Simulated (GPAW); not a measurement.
# Local fields in the sheet polarisability of ZrS2 (1T monolayer), part 2 of 2

What do local fields do to the response of ZrS2 (1T monolayer)?

GPAW 26.7.0; LDA and many-body steps on it, plane waves.

So far. Step 3 (RPA response): The static value is 4.83. Step 4 (RPA response, local-field cutoff (15×15×1 mesh, 76 …): The static value is 5.33.

**6. RPA response, scissors (15×15×1 mesh, 76 bands, screening to 50 eV, broadening 0.2 eV)**

Level of this step: linear response, RPA, on LDA, plane waves, PAW (GPAW).

run.py reads:

```python
import json
import numpy as np
from gpaw.mpi import world
from gpaw.response.df import DielectricFunction

df = DielectricFunction('full.gpw',
    ecut=50,
    nbands=76,
    eta=0.2,
    frequencies={'type': 'nonlinear', 'domega0': 0.05, 'omega2': 10.0},
    intraband=False,
    truncation='2D',
    eshift=1.0,
    txt='df.txt')
res = {'optical': {}, 'eels': []}
for d in 'x':
    y0, y = df.get_polarizability(direction=d, xc='RPA', filename=None)
    res['optical'][d] = [y0.real, y0.imag, y.real, y.imag]
res['w'] = df.get_frequencies()
for q_c in []:
    res['eels'].append(df.get_eels_spectrum(q_c=q_c, xc='RPA', filename=None))

if world.rank == 0:
    with open('result.json', 'w') as f:
        json.dump(res, f, default=lambda x: x.tolist())
```

The run is started by

```sh
$ mpirun -n 16 gpaw python run.py
```

Numbers of over 12 decimals in the logs are rounded to 6 here.

What it wrote:

```text
Using integrator: PointIntegrator
NonLinearFrequencyDescriptor(from 0.000 to 81.024 eV, 373 points)
Nonperiodic BCs:  [False False  True]
Using integrator: PointIntegrator
NonLinearFrequencyDescriptor(from 0.000 to 81.024 eV, 373 points)
Nonperiodic BCs:  [False False  True]

Calculating chi0 body with:
    Ground state adapter containing:
    Number of spins: 1
    Number of kpoints: 225
    Number of irreducible kpoints: 27
    Number of completely occupied states: 12
    Number of partially occupied states: 12
    Occupied states memory: 4.15283203125 M / cpu

[...]
Number of spins: 1
    Number of kpoints: 225
    Number of irreducible kpoints: 27
    Number of completely occupied states: 12
    Number of partially occupied states: 12
    Occupied states memory: 4.15283203125 M / cpu

    Linear response parametrization:
    Number of frequency points: 373
    Planewave cutoff: 50.0
    Number of bands: 76
    Number of planewaves: 125
    Broadening (eta): 0.2
Integrating chi0 head and wings.

Symmetries of q_c:
    Direct symmetries (Uq -> q): 12
    Indirect symmetries (TUq -> q): 0
In total 12 allowed symmetries.

  [... matrices ...]
27 groups of equivalent kpoints. 88.0% reduction.

Integral kind: spectral function wings
```

Run time: 6.2 s. Hardware: 16 MPI ranks of Arm Neoverse V2, shared host; peak memory 7.2 GiB; 89 s of CPU time.

Numbers from this step:

| Quantity | Value |
| --- | --- |
| static polarisability of the sheet (Å) | 3.731 |
| the same without local fields | 4.078 |

The static value is 3.73.

The Im polarisability of the sheet has structure finer than the step of the table below, so its rows give means over 2 eV, whole bins alone (the curve runs from 0 to 39.8 eV). Peaks (eV: height): xx, no local fields 3.2: 8.16, 6.8: 4.87; xx, local fields 3.2: 7.10, 6.8: 4.54.

RPA, broadening 0.2 eV. Table of Im polarisability of the sheet by photon energy; means over each step:

| photon energy (eV) | xx, no local fields (Å) | xx, local fields (Å) |
| --- | --- | --- |
| 2 | 1.53 | 1.28 |
| 4 | 3.98 | 3.79 |
| 6 | 3.79 | 3.48 |
| 8 | 2.81 | 2.75 |
| 10 | 1.68 | 1.52 |
| 12 | 1.28 | 0.952 |
| 14 | 1.07 | 0.702 |
| 16 | 0.581 | 0.627 |
| 18 | 0.250 | 0.350 |
| 20 | 0.129 | 0.292 |
| 22 | 0.0794 | 0.219 |
| 24 | 0.0616 | 0.130 |
| 26 | 0.0425 | 0.0928 |
| 28 | 0.0803 | 0.0846 |
| 30 | 0.365 | 0.0942 |
| 32 | 0.383 | 0.134 |
| 34 | 0.151 | 0.112 |
| 36 | 0.0604 | 0.113 |
| 38 | 0.0562 | 0.0945 |

**7. RPA response, q off the mesh (15×15×1 mesh, 76 bands, screening to 30 eV, broadening 0.2 eV)**

run.py: that of step 6 with these lines changed.

```diff
@@ -6,3 +6,3 @@
 df = DielectricFunction('full.gpw',
-    ecut=50,
+    ecut=30,
     nbands=76,
@@ -12,3 +12,2 @@
     truncation='2D',
-    eshift=1.0,
     txt='df.txt')
@@ -19,3 +18,3 @@
 res['w'] = df.get_frequencies()
-for q_c in []:
+for q_c in [[0.137, 0, 0]]:
     res['eels'].append(df.get_eels_spectrum(q_c=q_c, xc='RPA', filename=None))
```

The run is started by

```sh
$ mpirun -n 16 gpaw python run.py
```

What it wrote:

```text
Using integrator: PointIntegrator
NonLinearFrequencyDescriptor(from 0.000 to 81.024 eV, 373 points)
Nonperiodic BCs:  [False False  True]
Using integrator: PointIntegrator
NonLinearFrequencyDescriptor(from 0.000 to 81.024 eV, 373 points)
Nonperiodic BCs:  [False False  True]

Calculating chi0 body with:
    Ground state adapter containing:
    Number of spins: 1
    Number of kpoints: 225
    Number of irreducible kpoints: 27
    Number of completely occupied states: 12
    Number of partially occupied states: 12
    Occupied states memory: 4.15283203125 M / cpu

[...]
Number of frequency points: 373
    Planewave cutoff: 30.0
    Number of bands: 76
    Number of planewaves: 67
    Broadening (eta): 0.2
    comm.size: 16
    kncomm.size: 16
    blockcomm.size: 1

    Memory estimate of potentially large arrays:
        chi0_wGG: 25.549271 M / cpu
Integrating chi0 body.

Symmetries of q_c:
    Direct symmetries (Uq -> q): 2
    Indirect symmetries (TUq -> q): 0
In total 2 allowed symmetries.

  [... matrices ...]
120 groups of equivalent kpoints. 46.666667% reduction.

Integral kind: spectral function

--- the script ended with ---
ValueError: Requested k-point is not on the grid. Please check that your q-points of interest are commensurate with the k-point grid.
```

Wall time 15 s (16 MPI ranks); peak memory 5.1 GiB.

The run stopped with an error after 15 s.

The program's words: ValueError: Requested k-point is not on the grid. Please check that your q-points of interest are commensurate with the k-point grid.

The fault put into this input: q off the mesh.

**8. The runs together**

Times are wall times on 16 MPI ranks of Arm Neoverse V2, shared host, good to a factor of about two.

The polarisability of a sheet is α = (ε − 1) L / 4π, with L the height of the cell, and does not depend on L.

```csv
run,static polarisability (Å),without local fields,time
RPA response,4.83,5.33,26 s
"RPA response, local-field cutoff (15×15×1 mesh, 76 bands, screening to 15 eV, broadening 0.2 eV)",5.33,5.33,7.5 s
"RPA response, fewer bands (15×15×1 mesh, 17 bands, screening to 50 eV, broadening 0.2 eV)",4.44,4.79,4.6 s
"RPA response, scissors (15×15×1 mesh, 76 bands, screening to 50 eV, broadening 0.2 eV)",3.73,4.08,6.2 s
```

**9. Summary of results**

| Property | Result |
| --- | --- |
| RPA response | static polarisability (Å) 4.83 |
| RPA response, local-field cutoff (15×15×1 mesh, 76 bands, screening to 15 eV, broadening 0.2 eV) | static polarisability (Å) 5.33 |
| RPA response, fewer bands (15×15×1 mesh, 17 bands, screening to 50 eV, broadening 0.2 eV) | static polarisability (Å) 4.44 |
| RPA response, scissors (15×15×1 mesh, 76 bands, screening to 50 eV, broadening 0.2 eV) | static polarisability (Å) 3.73 |

In words: In the optical limit the electronic static polarisability (Å) is 4.83, against 5.33 without local fields. RPA response, local-field cutoff (15×15×1 mesh, 76 bands, screening to 15 eV, broadening 0.2 eV): static polarisability (Å) = 5.33. RPA response, fewer bands (15×15×1 mesh, 17 bands, screening to 50 eV, broadening 0.2 eV): static polarisability (Å) = 4.44. RPA response, scissors (15×15×1 mesh, 76 bands, screening to 50 eV, broadening 0.2 eV): static polarisability (Å) = 3.73. ε(0) converges slowly with a Γ-centred mesh, and this one is not shown settled. Unless a shift is named, the levels are those of the density functional, and only a kernel with a long-range part can bind an exciton.

[Paths, hosts, dates, memory and timing lines, banners, echoed tables and standing remarks are left out of the program output.]

[Logs are printed without paths, hosts, clocks, repeated set-up lines and the standing remarks that a program may print on its own settings, such as how far it seeks lower states.]

[Runs of the session that timed out or met a known fault of the program may be left out.]

[Hosts, paths, dates, database ids (printed as entryN), source tags and the programs' standing remarks are cut or masked in the printed files.]
